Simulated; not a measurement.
**SnSe2/SnSe2/SnSe2 (1T multilayer): a band-gap study from PBE to G0W0 at the band limit**

Wanted: the gap of SnSe2/SnSe2/SnSe2 (1T multilayer) by functionals, hybrids and G0W0, carried to the basis limit, with what remains uncertain.

Calculated with an electronic-structure code; density functionals, hybrids, G0W0, plane waves, PAW.

Report form: the programs' logs are mostly left out.

In doubt: masses and optical values from hybrid runs of this build are listed as unsure (step 8), which bears on the screening that GW takes from such a start.

### Step 1. Starting point

The cell holds 9 atoms: 3 Sn and 6 Se. Cell: a = 3.870 Å, b = 3.870 Å, c = 58.600 Å, α = 90.0°, β = 90.0°, γ = 120.0°. It derives from Se2Sn1. Regions: layer 1 (SnSe2), 3 atoms (1 Sn and 2 Se); layer 2 (SnSe2), 3 atoms (1 Sn and 2 Se); layer 3 (SnSe2), 3 atoms (1 Sn and 2 Se). Vacuum lies along c.

The start is a generated structure, not a measured one. At the settings of the band run the largest force is still 0.10 eV/Å. The Coulomb interaction is cut off across the vacuum.

### Step 2. Relaxing the structure

A relaxation at this level of theory: leftover forces would pass straight into the levels.

This step: DFT, PBE-D3(BJ), plane waves, PAW; PAW set soft_1.

Contents of input.yaml:

```yaml
crystal:
  lattice:
    - [3.87, 0.0, 0.0]
    - [-1.935, 3.3515183126, 0.0]
    - [0.0, 0.0, 58.6]
  atoms:
    - { symbol: Sn, position: [0.0, 0.0, 0.3931740614] }
    - { symbol: Se, position: [0.3333333333, 0.6666666667, 0.4201365188] }
    - { symbol: Se, position: [0.6666666667, 0.3333333333, 0.3662116041] }
    - { symbol: Sn, position: [0.0, 0.0, 0.5] }
    - { symbol: Se, position: [0.3333333333, 0.6666666667, 0.5269624573] }
    - { symbol: Se, position: [0.6666666667, 0.3333333333, 0.4730375427] }
    - { symbol: Sn, position: [0.0, 0.0, 0.6068259386] }
    - { symbol: Se, position: [0.3333333333, 0.6666666667, 0.6337883959] }
    - { symbol: Se, position: [0.6666666667, 0.3333333333, 0.5798634812] }
  periodic: [true, true, false]
kpoints:
  mp_grid: { grid: [6, 6, 1] }
hamiltonian:
  xc: pbe
  dispersion: d3bj
  pseudopotentials: { kind: paw, paw: { folder: soft_1 } }
scf:
  occupations: { method: fermi_dirac, width: 0.02 }
relax:
  f_tol: 0.01
  max_steps: 100
  cell: {}
```

On the command line:

```
$ dft run input.yaml --threads 3 --pin off --max-ram 92160MiB --backend cuda --events-out ev --progress --plain --runs-dir out --devices 1 --max-vram 13GiB
```

The job ended after 19 s (1 × NVIDIA H100 80GB HBM3 (shared by 6 runs) with 3 threads of AMD EPYC 7R13 (Zen 3), shared host; peak memory 1.1 GiB; 30 s of CPU time).

Relaxation path:

```tsv
step	energy less that of the first step (eV)	largest force component (eV/Å)	volume (Å³)
1	0.0000	0.1029	760.06
2	0.0122	0.3911	733.13
3	-0.0335	0.0267	747.68
4	-0.0428	0.0105	744.81
5	-0.0458	0.0092	746.80
6	-0.0460	0.0007	748.03
7*	-0.0458	0.0008	748.03
```

Relaxation steps marked * repeat the geometry before them on a plane-wave basis chosen anew for their cell, so energy and pressure can jump there. Relaxation step 2 was tried and not accepted.

The run keeps the 12 symmetry operations that it works with, so distortions that break them were not tested.

```tsv
cell as run	before	after	change
a (Å)	3.870	3.839	-0.8 %
b (Å)	3.870	3.839	-0.8 %
```

The atoms that moved most (Å, along periodic axes as changes of fractional coordinates times the final cell, across vacuum about the mean position):

```tsv
atom	dx	dy	dz	length
Se2	0.000	0.000	0.280	0.280
Se9	0.000	0.000	-0.280	0.280
Sn7	0.000	0.000	-0.266	0.266
Sn1	0.000	0.000	0.266	0.266
Se3	0.000	0.000	0.253	0.253
Se8	0.000	0.000	-0.253	0.253
Se5	0.000	0.000	0.012	0.012
Se6	0.000	0.000	-0.012	0.012
```

Final coordinates:

```cif
data_structure
_symmetry_space_group_name_H-M 'P 1'
_symmetry_Int_Tables_number 1
_cell_length_a 3.8392
_cell_length_b 3.8392
_cell_length_c 58.6000
_cell_angle_alpha 90.000
_cell_angle_beta 90.000
_cell_angle_gamma 120.000
_cell_volume 748.03
loop_
_atom_site_label
_atom_site_type_symbol
_atom_site_fract_x
_atom_site_fract_y
_atom_site_fract_z
_atom_site_occupancy
Sn1 Sn 0.00000 0.00000 0.39771 1
Se2 Se 0.33333 0.66667 0.42491 1
Se3 Se 0.66667 0.33333 0.37052 1
Sn4 Sn 0.00000 0.00000 0.50000 1
Se5 Se 0.33333 0.66667 0.52717 1
Se6 Se 0.66667 0.33333 0.47283 1
Sn7 Sn 0.00000 0.00000 0.60229 1
Se8 Se 0.33333 0.66667 0.62948 1
Se9 Se 0.66667 0.33333 0.57509 1
```

### Step 3. PBE bands

The cheap functional maps the bands first; the places of the edges decide which points the dearer methods must see.

This step: DFT, PBE, plane waves, PAW; PAW set soft_1.

The cell differs from the one that the last finished run ended in (c 58.600 → 53.500 Å).

Contents of input.yaml:

```yaml
crystal:
  lattice:
    - [3.839242857, 0.0, 0.0]
    - [-1.9196214285, 3.3248818455, 0.0]
    - [0.0, 0.0, 53.5]
  atoms:
    - { symbol: Sn, position: [0.0, 0.0, 0.3879636365] }
    - { symbol: Se, position: [0.3333333333, 0.6666666667, 0.4177533485] }
    - { symbol: Se, position: [0.6666666667, 0.3333333333, 0.3581780851] }
    - { symbol: Sn, position: [0.0, 0.0, 0.5] }
    - { symbol: Se, position: [0.3333333333, 0.6666666667, 0.5297559054] }
    - { symbol: Se, position: [0.6666666667, 0.3333333333, 0.4702440946] }
    - { symbol: Sn, position: [0.0, 0.0, 0.6120363635] }
    - { symbol: Se, position: [0.3333333333, 0.6666666667, 0.6418219149] }
    - { symbol: Se, position: [0.6666666667, 0.3333333333, 0.5822466515] }
  periodic: [true, true, false]
kpoints:
  mp_grid: { grid: [6, 6, 1] }
  band_path:
    path:
      - [0, 0, 0]
      - [0.5, 0, 0]
      - [0.3333333333333, 0.3333333333333, 0]
      - [0, 0, 0]
    npoints: 10
hamiltonian:
  xc: pbe
  pseudopotentials: { kind: paw, paw: { folder: soft_1 } }
scf:
  occupations: { method: fermi_dirac, width: 0.02 }
  n_extra_bands: 7
output:
  eigenvalues: true
  forces: true
  stress: true
  write_density: true
  write_potential: true
  elf: true
  volumetric_format: npy
```

Wall time 10 s (1 × NVIDIA H100 80GB HBM3 (shared by 6 runs) with 3 threads); peak memory 1.3 GiB.

This step gave:

```yaml
filled_bands: 69
gap: 0.6446 eV
valence_top_at: k = (0.100, 0.100, 0.000)
conduction_bottom_at: M
least_direct_gap: 0.9270 eV
cell_height: 53.50 Å
thickness_between_outer_atoms: 15.17 Å
ionisation_potential_top_face: 5.888 eV
electron_affinity_top_face: 5.243 eV
```

The gap is indirect, with the least direct gap 0.28 eV higher.

The electronic bands at the labelled points (eV, zero at the top of the highest nominally filled band):

```tsv
point	band 66	band 67	band 68	band 69	band 70	band 71	band 72	band 73
Γ	-0.21	-0.21	-0.15	-0.15	1.09	1.72	2.29	2.95
halfway	-0.45	-0.24	-0.22	-0.10	1.35	1.71	2.01	3.83
M	-0.80	-0.73	-0.48	-0.29	0.64	0.70	1.08	3.75
halfway	-1.05	-0.87	-0.61	-0.43	1.34	1.47	1.55	4.50
K	-0.98	-0.98	-0.46	-0.46	1.13	1.64	2.16	4.58
halfway	-1.00	-0.75	-0.28	-0.13	1.96	2.01	2.02	4.46
Γ	-0.21	-0.21	-0.15	-0.15	1.09	1.72	2.29	2.95
```

Electrostatic potential energy in the ca plane at fractional y = 0.000, with atoms of Sn within 0.2 Å of it. With pseudopotentials it is smooth inside the atoms' cores, unlike the true potential.

Ten even steps from '0' (-33 eV) to '9' (0 eV), each cell a mean:
```
99999999999999999999861396048999999997217812
99999999999999999999874000268999999998510005
99999999999999999999887545788899999988764467
99999999999999999998888888888889999888888888
99999999999999999987788888887789998877888888
99999999999999999988788888887789999877888888
99999999999999999998888777788899999888877778
99999999999999999999886211578999999998731137
99999999999999999999872042058999999997303303
99999999999999999999860598047999999987129921
```
Columns run along c (16.0 Å, from fractional 0.22 to 0.52 of the cell; values clipped at the 3rd and 97th percentile), rows up along a (3.8 Å). Atoms in or near the plane, at fractional coordinates: Sn at (0.39, 0.00), Sn at (0.50, 0.00).

ELF in the ca plane at fractional y = 0.000, with atoms of Sn within 0.2 Å of it. It is the smooth field of the valence electrons, not physical close to the nuclei.

Values, 6 rows by 16 columns, each cell a mean:
```
0.00 0.00 0.00 0.00 0.00 0.01 0.04 0.19 0.15 0.16 0.19 0.03 0.04 0.21 0.13 0.17
0.00 0.00 0.00 0.00 0.00 0.06 0.33 0.48 0.31 0.32 0.48 0.19 0.23 0.48 0.29 0.33
0.00 0.00 0.00 0.00 0.01 0.19 0.63 0.68 0.33 0.34 0.68 0.36 0.42 0.67 0.30 0.37
0.00 0.00 0.00 0.00 0.01 0.16 0.57 0.66 0.34 0.35 0.65 0.33 0.39 0.65 0.31 0.38
0.00 0.00 0.00 0.00 0.00 0.04 0.20 0.37 0.27 0.27 0.37 0.12 0.15 0.37 0.26 0.28
0.00 0.00 0.00 0.00 0.00 0.00 0.02 0.17 0.11 0.12 0.16 0.02 0.02 0.18 0.10 0.14
```
Columns run along c (16.0 Å, from fractional 0.22 to 0.52 of the cell), rows up along a (3.8 Å). Atoms in or near the plane, at fractional coordinates: Sn at (0.39, 0.00), Sn at (0.50, 0.00).

### Step 4. PBE+SOC

Spin-orbit coupling can split or shift the edges; a non-collinear run measures by how much.

This step: DFT, PBE with spin-orbit coupling, plane waves, PAW; PAW set soft_1.

input.yaml: that of step 3 with these lines changed.

```diff
@@ -20,13 +20,17 @@
     path:
-      - [0, 0, 0]
-      - [0.5, 0, 0]
-      - [0.3333333333333, 0.3333333333333, 0]
-      - [0, 0, 0]
-    npoints: 10
+      - [0.0, 0.0, 0.0]
+      - [0.5, 0.0, 0.0]
+      - [0.3333333333, 0.3333333333, 0.0]
+      - [0.1, 0.1, 0.0]
+      - [0.45, 0.0, 0.0]
+    npoints: 1
 hamiltonian:
   xc: pbe
-  pseudopotentials: { kind: paw, paw: { folder: soft_1 } }
+  pseudopotentials: { kind: paw_fr, paw: { folder: soft_1 } }
 scf:
   occupations: { method: fermi_dirac, width: 0.02 }
-  n_extra_bands: 7
+  n_extra_bands: 14
+magnetization:
+  noncollinear: true
+  spin_orbit: true
 output:
@@ -35,5 +39 @@
   stress: true
-  write_density: true
-  write_potential: true
-  elf: true
-  volumetric_format: npy
```

Elapsed: 22 s, on 1 × NVIDIA H100 80GB HBM3 (shared by 6 runs) with 3 threads; peak memory 1.5 GiB.

This step gave:

```yaml
gap: 0.6258 eV
valence_top_at: k = (0.000, 0.167, 0.000)
conduction_bottom_at: M
least_direct_gap: 0.9355 eV
ionisation_potential_top_face: 5.851 eV
electron_affinity_top_face: 5.225 eV
```

The gap stands −0.02 eV against PBE.

### Step 5. HSE06

The screened hybrid is the usual rung above semilocal functionals: a quarter of exact exchange, cut off beyond a few ångström.

This step: DFT, HSE06, plane waves, PAW; PAW set soft_1.

input.yaml: that of step 4 with these lines changed.

```diff
@@ -27,13 +27,12 @@
 hamiltonian:
-  xc: pbe
-  pseudopotentials: { kind: paw_fr, paw: { folder: soft_1 } }
+  xc: hse06
+  pseudopotentials: { kind: paw, paw: { folder: soft_1 } }
 scf:
-  occupations: { method: fermi_dirac, width: 0.02 }
-  n_extra_bands: 14
-magnetization:
-  noncollinear: true
-  spin_orbit: true
+  occupations: { method: fixed }
+  n_extra_bands: 7
 output:
   eigenvalues: true
-  forces: true
-  stress: true
+  write_density: true
+  write_potential: true
+  elf: true
+  volumetric_format: npy
```

Run time: 1.9 min. Hardware: 1 × NVIDIA H100 80GB HBM3 (shared by 6 runs) with 3 threads; peak memory 2.5 GiB; 3.1 min of CPU time.

Numbers from this step:

```
gap                             : 1.272 eV
valence top at                  : k = (0.100, 0.100, 0.000)
conduction bottom at            : M
least direct gap                : 1.562 eV
ionisation potential (top face) : 6.434 eV
electron affinity (top face)    : 5.161 eV
```

The gap stands +0.63 eV against PBE.

### Step 6. G0W0, 6×6×1 mesh, 363 empty bands, screening to 38 eV, PAW set soft_1 files

G0W0 replaces the xc potential by the self-energy, built once from these orbitals. Only a window of levels is corrected, while the sums run over the empty bands that the input names. This step takes PAW set soft_1 files.

This step: G0W0 on PBE, plane waves, PAW; PAW set soft_1.

input.yaml: that of step 5 with these lines changed.

```diff
@@ -18,12 +18,4 @@
   mp_grid: { grid: [6, 6, 1] }
-  band_path:
-    path:
-      - [0.0, 0.0, 0.0]
-      - [0.5, 0.0, 0.0]
-      - [0.3333333333, 0.3333333333, 0.0]
-      - [0.1, 0.1, 0.0]
-      - [0.45, 0.0, 0.0]
-    npoints: 1
 hamiltonian:
-  xc: hse06
+  xc: pbe
   pseudopotentials: { kind: paw, paw: { folder: soft_1 } }
@@ -31,8 +23,7 @@
   occupations: { method: fixed }
-  n_extra_bands: 7
-output:
-  eigenvalues: true
-  write_density: true
-  write_potential: true
-  elf: true
-  volumetric_format: npy
+gw:
+  n_empty_bands: 363
+  ecut_chi: 38
+  qp_bands: [v3, c3]
+  qp_kpoints: band_edges
+  screening: { model: contour_deformation }
```

Run time: 97 s. Hardware: 1 × NVIDIA H100 80GB HBM3 (shared by 6 runs) with 3 threads; peak memory 2.2 GiB.

This step gave:

| Quantity | Value |
| --- | --- |
| bands summed | 432 |
| plane waves in the screening matrix | 311 |
| G0W0 gap on the mesh | 1.213 eV |
| k of the valence top | 0, 0.1667, 0 |
| k of the conduction bottom | 0, -0.5, 0 |
| starting gap on the mesh | 0.6847 eV |
| least direct G0W0 gap on the computed points | 1.500 eV |

The gap on the mesh goes from 0.68 eV to 1.21 eV, a correction of +0.53 eV. Between the two edge states, bare exchange in place of the xc potential would open the gap by 4.82 eV, and correlation takes back 4.29 eV. The start differs from the 0.64 eV found before because this mesh misses an edge.

### Step 7. G0W0, 6×6×1 mesh, 908 empty bands, screening to 70 eV, PAW set soft_1 files

Another rung: the empty bands reach about as high as the screening cutoff, so the two stay in balance.

input.yaml: that of step 6 with these lines changed.

```diff
@@ -23,5 +23,6 @@
   occupations: { method: fixed }
+  convergence: { dr2_threshold: 1.0e-10 }
 gw:
-  n_empty_bands: 363
-  ecut_chi: 38
+  n_empty_bands: 908
+  ecut_chi: 70.0
   qp_bands: [v3, c3]
```

It took 63 s on 1 × NVIDIA H100 80GB HBM3 (shared by 6 runs) with 3 threads; peak memory 3.9 GiB.

Numbers from this step:

```
bands summed                                 : 977
plane waves in the screening matrix          : 955
q-points in the mesh                         : 36
G0W0 gap on the mesh                         : 1.232 eV
k of the valence top                         : 0, 0.1667, 0
k of the conduction bottom                   : 0, -0.5, 0
starting gap on the mesh                     : 0.6848 eV
Z at the valence top                         : 0.7180
Z at the conduction bottom                   : 0.7424
least direct G0W0 gap on the computed points : 1.502 eV
```

Against the run with 6×6×1 mesh, 363 empty bands, screening to 38 eV, PAW set soft_1 files, the gap moves by +0.018 eV.

Limits: finite bands, cutoff and mesh; coarse mesh for a sheet; no spin-orbit coupling. v1 is the top filled band, c1 the lowest empty one. The levels before and after the correction (eV, zero at the valence-band top of each column):

```tsv
	conduction bottom	valence top
Kohn-Sham	0.68	0.00
G0W0	1.23	0.00
```

```tsv
	level	occupation	energy (eV)
Kohn-Sham	(0 0.167 0) v3	2	-0.112
Kohn-Sham	(0 0.167 0) v2	2	-0.079
Kohn-Sham	(0 0.167 0) v1	2	0.000
Kohn-Sham	(0 0.167 0) c1	0	1.912
Kohn-Sham	(0 0.167 0) c2	0	2.131
Kohn-Sham	(0 0.167 0) c3	0	2.337
Kohn-Sham	(0 -0.5 0) v3	2	-0.688
Kohn-Sham	(0 -0.5 0) v2	2	-0.441
Kohn-Sham	(0 -0.5 0) v1	2	-0.248
Kohn-Sham	(0 -0.5 0) c1	0	0.685
Kohn-Sham	(0 -0.5 0) c2	0	0.737
Kohn-Sham	(0 -0.5 0) c3	0	1.118
G0W0	(0 0.167 0) v3	2	-0.130
G0W0	(0 0.167 0) v2	2	-0.089
G0W0	(0 0.167 0) v1	2	0.000
G0W0	(0 0.167 0) c1	0	2.582
G0W0	(0 0.167 0) c2	0	2.840
G0W0	(0 0.167 0) c3	0	3.054
G0W0	(0 -0.5 0) v3	2	-0.731
G0W0	(0 -0.5 0) v2	2	-0.486
G0W0	(0 -0.5 0) v1	2	-0.270
G0W0	(0 -0.5 0) c1	0	1.232
G0W0	(0 -0.5 0) c2	0	1.299
G0W0	(0 -0.5 0) c3	0	1.690
```

The parts of the quasiparticle energy at the two band edges (eV; QP = start + Σx + Σc − Vxc):

```tsv
run	edge	start	Σx	Σc	Vxc	Z	QP
432 bands	valence top	-5.93	-17.53	1.95	-15.59	0.73	-5.91
432 bands	conduction bottom	-5.24	-11.28	-2.34	-14.17	0.75	-4.70
977 bands	valence top	-5.93	-17.53	1.66	-15.59	0.72	-6.21
977 bands	conduction bottom	-5.24	-11.28	-2.62	-14.17	0.74	-4.97
```

### Step 8. G0W0@HSE06, 6×6×1 mesh, 422 empty bands, screening to 42 eV, PAW set soft_1 files

The same correction from a different start measures what one shot leaves open. Bands and cutoff are not those of the step before, so part of the change comes from them.

This step: G0W0 on HSE06, plane waves, PAW; PAW set soft_1.

input.yaml: that of step 7 with these lines changed.

```diff
@@ -19,3 +19,3 @@
 hamiltonian:
-  xc: pbe
+  xc: hse06
   pseudopotentials: { kind: paw, paw: { folder: soft_1 } }
@@ -23,6 +23,5 @@
   occupations: { method: fixed }
-  convergence: { dr2_threshold: 1.0e-10 }
 gw:
-  n_empty_bands: 908
-  ecut_chi: 70.0
+  n_empty_bands: 422
+  ecut_chi: 42
   qp_bands: [v3, c3]
```

It took 11 min on 1 × NVIDIA H100 80GB HBM3 (shared by 6 runs) with 3 threads; peak memory 4 GiB; 13 min of CPU time.

This step gave:

```
bands summed                                 : 491
plane waves in the screening matrix          : 393
G0W0 gap on the mesh                         : 1.590 eV
k of the valence top                         : 0, 0.1667, 0
k of the conduction bottom                   : 0, -0.5, 0
starting gap on the mesh                     : 1.297 eV
least direct G0W0 gap on the computed points : 1.887 eV
```

Against the run with 6×6×1 mesh, 908 empty bands, screening to 70 eV, PAW set soft_1 files on PBE, the gap moves by +0.36 eV, while the start moved by +0.61 eV.

### Step 9. The ladder

Times are wall times on 1 × NVIDIA H100 80GB HBM3 (shared by 6 runs) with 3 threads of AMD EPYC 7R13 (Zen 3), shared host, good to a factor of about two. G0W0 rows are gaps on the mesh, lowered by the amount that the mesh misses the start's edges, a rough step that assumes the same correction there.

```tsv
level	gap (eV)	least direct gap (eV)	time
PBE	0.64	0.93	10 s
PBE+SOC	0.63	0.94	22 s
HSE06	1.27	1.56	1.9 min
G0W0@PBE (363 empty bands)	1.17	-	97 s
G0W0@PBE (908 empty bands)	1.19	-	63 s
G0W0@HSE06 (422 empty bands)	1.57	-	11 min
```

### Step 10. Adding up the best estimate

```tsv
term	eV	running total (eV)
G0W0 on the mesh, top rung	1.232	1.232
to the limit, by a line in one over the bands through the two top rungs	+0.015	1.247
band edges off the mesh	−0.040	1.206
spin-orbit change, from PBE	−0.019	1.188
```

### Step 11. Results

| Item | Value |
| --- | --- |
| PBE gap | 0.64 eV, indirect |
| HSE06 | 1.27 eV |
| G0W0, top rung on the mesh | 1.23 eV |
| best estimate, G0W0@PBE with spin-orbit change | 1.19 eV |
| GW settings of the top rung | 6×6×1 mesh, 908 empty bands, screening to 70 eV, PAW set soft_1 files |
| known limits | one-shot GW, static lattice; one k mesh, untested; coarse mesh for a sheet |

**Reading.** The best estimate for G0W0@PBE is 1.19 eV, indirect by PBE+SOC, against 0.63 eV at the start (both with spin-orbit coupling). The limit rests on the two highest rungs, unchecked by another pair. The term for edges off the mesh assumes that the correction there equals that on the mesh, which is rough. Among the functionals HSE06 comes nearest: +0.07 eV from the estimate without its spin-orbit term (1.21 eV). All runs took 16 min, 83 % of it in G0W0. The mesh in the plane is coarse for a sheet; gap and any exciton binding can still move on denser ones.

[Paths, hosts, dates, memory and timing lines, banners, echoed tables and standing remarks are left out of the program output.]

[Logs are printed without paths, hosts, clocks, repeated set-up lines and the standing remarks that a program may print on its own settings, such as how far it seeks lower states.]

[Runs of the session that timed out or met a known fault of the program may be left out.]

[Cells called generated may have been cut or substituted from an entry of the Crystallography Open Database or the Materials Project.]

[Hosts, paths, dates, database ids (printed as entryN), source tags and the programs' standing remarks are cut or masked in the printed files.]
